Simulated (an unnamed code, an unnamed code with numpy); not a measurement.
# InP: band edges, effective masses and transport, part 3 of 3

How do electrons and holes move in InP? Find the band edges, their curvature and the transport coefficients against doping.

unnamed code; DFT r2SCAN, scalar-relativistic, plane waves, PAW; PAW set soft_1.

So far, gap on the ground-state mesh (eV): step 2 (a first look on a coarse mesh) 1.14; step 3 (relaxing cell and atoms, k-mesh 8×8×8, smearing width 0.02 eV) 1.02; step 6 (k-mesh 8×8×8, smearing width 0.01 eV, other band count) 1.02.

### Step 7. Transport from the interpolated bands

Boltzmann transport with one relaxation time: doping only moves the chemical potential, and τ drops out of the Seebeck and Hall coefficients.

This step: DFT r2SCAN, scalar-relativistic, plane waves, PAW; PAW set soft_1 (unnamed code with numpy post-processing).

Numbers from this step:

* hole density-of-states mass at 300 K: 1.36 m_e, all valleys
* electron density-of-states mass at 300 K: 0.0807 m_e, all valleys; rough where light
* gap used: 1.022 eV

Rigid bands, constant relaxation time; rows that the mesh does not resolve are left out; x, y and z agree. Transport, by row, the first 40 of 42 rows:

```tsv
T (K)	doping (cm^-3, + holes)	mu - E_VBM (eV)	S x (uV/K)	sigma/tau x (1/(Ω m s))	kappa_e/tau x (W/(m K s))	S² sigma/tau x (W/(m K² s))	R_H, B along z (cm³/C)	Lorenz number (1e-8 V²/K²)	conductivity mass (m_e)	minority/majority carriers	mean S with tau ~ 1/DOS (uV/K)
300	-1.00e21	2.046	-36.1	9.66e19	7.22e14	1.26e11	-0.00498	2.49	0.292	1.70e-36	5.1
300	-3.00e20	1.854	-47.1	3.23e19	2.55e14	7.18e10	-0.018	2.63	0.262	9.40e-33	32
300	-1.00e20	1.619	-17.3	1.42e19	1.04e14	4.22e9	-0.0604	2.44	0.199	2.50e-28	3.8
300	-3.00e19	1.358	-31.8	6.24e18	4.48e13	6.29e9	-0.207	2.39	0.136	2.10e-23	-15.5
300	1.00e17	0.1548	755.4	5.72e15	3.27e10	3.27e9	73.7	1.9	0.492	1.60e-14	693.1
300	1.00e18	0.0951	557.1	5.73e16	3.27e11	1.78e10	7.36	1.9	0.492	1.60e-16	495.2
300	3.00e18	0.0663	462.8	1.72e17	9.81e11	3.69e10	2.45	1.9	0.491	1.70e-17	401.5
300	1.00e19	0.0337	360.4	5.77e17	3.27e12	7.49e10	0.727	1.89	0.489	1.40e-18	301.3
300	3.00e19	0.0014	268.9	1.75e18	9.85e12	1.27e11	0.236	1.87	0.482	1.40e-19	216.2
300	1.00e20	-0.0423	172.7	6.01e18	3.37e13	1.79e11	0.0662	1.87	0.469	7.60e-21	137.1
300	3.00e20	-0.104	93.1	1.82e19	1.12e14	1.58e11	0.0204	2.06	0.464	2.30e-22	69.3
300	1.00e21	-0.2358	44	5.53e19	3.93e14	1.07e11	0.00564	2.37	0.509	4.30e-25	24.1
600	-1.00e21	2.029	-71.2	9.45e19	1.40e15	4.79e11	-0.00498	2.47	0.298	1.10e-18	2.8
600	-3.00e20	1.83	-82.9	3.23e19	5.80e14	2.22e11	-0.0181	3	0.262	1.80e-16	50.9
600	-1.00e20	1.606	-43.2	1.40e19	2.30e14	2.61e10	-0.061	2.74	0.201	4.10e-14	11
600	-3.00e19	1.346	-62.2	6.05e18	8.32e13	2.34e10	-0.21	2.29	0.14	2.10e-11	-19.4
600	-1.00e19	1.187	-107.5	2.48e18	3.12e13	2.86e10	-0.634	2.1	0.114	1.30e-9	-50.7
600	-1.00e18	1.001	-268.4	2.87e17	3.19e12	2.07e10	-6.33	1.85	0.0981	4.90e-7	-212.7
600	-1.00e17	0.8735	-462	2.93e16	3.19e11	6.25e9	-63.3	1.81	0.0963	5.70e-5	-406.6
600	1.00e17	0.3686	836.4	5.88e15	6.61e10	4.11e9	63.9	1.87	0.479	5.80e-5	746.2
600	1.00e18	0.2494	638.7	5.88e16	6.14e11	2.40e10	6.4	1.74	0.48	5.80e-7	591.7
600	3.00e18	0.1923	544.1	1.76e17	1.84e12	5.22e10	2.13	1.74	0.479	6.40e-8	497.7
600	1.00e19	0.1292	440.6	5.88e17	6.16e12	1.14e11	0.638	1.75	0.479	5.70e-9	394.7
600	3.00e19	0.0697	346.6	1.76e18	1.86e13	2.12e11	0.211	1.76	0.479	6.00e-10	302.2
600	1.00e20	-0.0016	245.4	5.89e18	6.36e13	3.55e11	0.0621	1.8	0.478	4.50e-11	204.5
600	3.00e20	-0.0836	158.5	1.75e19	2.02e14	4.39e11	0.0199	1.93	0.483	3.10e-12	121.7
600	1.00e21	-0.2261	85.1	5.47e19	7.22e14	3.96e11	0.00554	2.2	0.515	5.90e-14	52.7
900	-3.00e20	1.792	-115.2	3.20e19	9.38e14	4.24e11	-0.0184	3.26	0.265	7.30e-11	48.8
900	-1.00e20	1.574	-81.2	1.38e19	4.07e14	9.08e10	-0.0618	3.29	0.205	3.70e-9	10.9
900	-3.00e19	1.324	-96.5	5.75e18	1.25e14	5.36e10	-0.214	2.41	0.147	3.10e-7	-34
900	-1.00e19	1.157	-152.4	2.30e18	4.32e13	5.33e10	-0.646	2.09	0.123	8.00e-6	-84.2
900	-3.00e18	1.026	-237.8	7.52e17	1.32e13	4.25e10	-2.15	1.95	0.112	1.40e-4	-170.6
900	-1.00e18	0.9283	-325.8	2.58e17	4.58e12	2.74e10	-6.44	1.97	0.109	0.0015	-259.8
900	-1.00e17	0.7543	-468.8	3.07e16	2.27e12	6.75e9	-53.2	8.22	-	0.13	-443.9
900	1.00e17	0.593	304	1.03e16	5.44e12	9.54e8	-38.6	58.5	-	0.13	-589
900	1.00e18	0.4246	676.7	5.78e16	1.86e12	2.65e10	5.7	3.58	0.488	0.0016	152.5
900	3.00e18	0.3393	592.5	1.72e17	3.06e12	6.04e10	1.99	1.98	0.492	1.80e-4	471
900	1.00e19	0.2452	490.1	5.73e17	9.26e12	1.38e11	0.601	1.8	0.492	1.60e-5	436.4
900	3.00e19	0.1579	396.1	1.72e18	2.76e13	2.69e11	0.2	1.79	0.493	1.80e-6	348.8
900	1.00e20	0.0572	294.1	5.70e18	9.32e13	4.93e11	0.0593	1.82	0.494	1.40e-7	248.6
```

Mean of the diagonal. The Seebeck coefficient by p-type doping:

```tsv
p-type doping (cm^-3)	300 K (μV/K)	600 K (μV/K)	900 K (μV/K)
1.0e17	755	836	304
1.0e18	557	639	677
3.0e18	463	544	592
1.0e19	360	441	490
3.0e19	269	347	396
1.0e20	173	245	294
3.0e20	93.1	158	205
1.0e21	44	85.1	121
```

Table of density of states by energy, zero at the valence-band maximum; read off at these points:

```tsv
energy (eV)	density of states (states/eV/cell)
-1.50	1.65
-1.46	1.67
-1.40	1.55
-1.30	1.63
-1.20	1.63
-1.10	1.56
-1.00	1.62
-0.90	1.20
-0.80	0.951
-0.70	0.824
-0.60	0.642
-0.50	0.569
-0.40	0.449
-0.30	0.378
-0.20	0.301
-0.10	0.21
0.00	0.016
0.10	0
0.20	0
0.30	0
0.40	0
0.50	0
0.60	0
0.70	0
0.80	0
0.90	0
1.00	0
1.10	0.002
1.20	0.004
1.30	0.009
1.40	0.0120
1.50	0.013
1.60	0.022
1.70	0.0210
1.80	0.045
1.90	0.147
2.00	0.196
2.10	0.419
2.20	0.559
2.30	0.633
2.40	0.757
2.50	0.919
```

The hot, lightly doped rows show conduction by both carriers. Its onset is set by the gap, which a semilocal level does not get right.

Settings: bands on 18×18×18 points, 1247 star functions (5 a point), sums on 108×108×108; no shift of the gap.

The thermal density-of-states mass of electrons, 0.081 mₑ, agrees with 0.073 mₑ from the curvature and the valley count.

### Step 8. Results

| Quantity | Value |
| --- | --- |
| gap | 1.022 eV, direct |
| valence-band maximum | Γ |
| conduction-band minimum | Γ |
| electron masses (mₑ) | 0.0727, 0.0727, 0.0727 |
| hole masses along [100], from the top branch down (mₑ) | 0.438, 0.438, 0.0723 |
| hole masses along [111], from the top branch down (mₑ) | 0.98, 0.98, 0.0612 |
| Seebeck coefficient at 300 K, p-type 1e19 cm⁻³ (x, y, z) | 360, 360, 360 µV/K |

**Reading.** InP has a direct gap of 1.02 eV at this level, from Γ to Γ, with conductivity masses of 0.073 mₑ (from the curvature) for electrons and 0.49 mₑ (thermal average) for holes. The conduction valley is nearly isotropic. It turns non-parabolic quickly (1.1 per eV), so the mass rises with filling. The valence top is 3-fold degenerate, so holes have several branches whose masses depend on direction. Spin–orbit coupling, left out here, would split a branch off, which lowers the hole density of states and the p-type Seebeck coefficient. At 1e20 cm⁻³ and 300 K the power factor over τ is larger for holes, by a factor of 42; equal relaxation times are assumed, which favours heavy bands. At low doping and high temperature, carriers excited across this gap cut the Seebeck coefficient and raise the Lorenz number. In a two-band k·p picture mₑ/m* = 1 + E_P/E_g, which gives a Kane energy of 13 eV: the mass scales with the gap, so a level that opens the gap makes the electrons heavier. Between 1e17 and 1e18 cm⁻³ the Seebeck coefficient of holes falls by 198 µV/K, the (k/e) ln 10 = 198 µV/K a decade of a non-degenerate gas. The Lorenz number goes from 1.90 there (1.86 for one parabolic band at constant τ) to 2.37 at 1e21 cm⁻³, near the degenerate limit of 2.44, in 1e-8 V²/K². Semilocal functionals usually give gaps that are too small, and light masses that are too light along with them. Spin–orbit coupling is left out, which can shift and split bands of the heavier elements. The PAW files were made for PBE, whichever functional acts on the valence electrons.

Measured cost of this study's runs, whether or not they are used above (unnamed code, InP, 2 atoms), all on 4 threads of Arm Neoverse V1, shared host:

| run | level | k-mesh | cutoff | dense mesh | runs | wall time |
| --- | --- | --- | --- | --- | --- | --- |
| SCF | r2SCAN | 6×6×6 | 500 eV | – | 1 | 1.3 s |
| cell relaxation | r2SCAN | 8×8×8 | 500 eV | – | 2 | 4.3 to 7.5 s each |
| SCF, dense-mesh levels and bands, from a saved state | r2SCAN | 8×8×8 | 500 eV | 18×18×18 | 1 | 8.4 s |
| SCF and states at listed k-points, from a saved state | r2SCAN | 8×8×8 | 500 eV | – | 1 | 6.3 s |
| SCF | r2SCAN, spin-orbit | 8×8×8 | 500 eV | – | 1 | 8 s |
| SCF, dense-mesh levels and bands, from a saved state | r2SCAN, spin-orbit | 8×8×8 | 500 eV | 18×18×18 | 1 | 37 s |
| SCF and states at listed k-points, from a saved state | r2SCAN, spin-orbit | 8×8×8 | 500 eV | – | 1 | 28 s |
| SCF | PBEsol | 8×8×8 | 420 eV | – | 1 | 0.95 s |
| SCF, dense-mesh levels and bands, from a saved state | PBEsol | 8×8×8 | 420 eV | 18×18×18 | 1 | 4 s |
| SCF and states at listed k-points, from a saved state | PBEsol | 8×8×8 | 420 eV | – | 1 | 3 s |

Each time is that of one step. Some steps read the files of earlier runs, which need not all be listed here.

[Launcher and loader lines and one remark on files are left out of these logs.]

[Logs are printed without paths, hosts, clocks, repeated set-up lines and the standing remarks that a program may print on its own settings, such as how far it seeks lower states.]

[Hosts, paths, dates, database ids (printed as entryN), source tags and the programs' standing remarks are cut or masked in the printed files.]
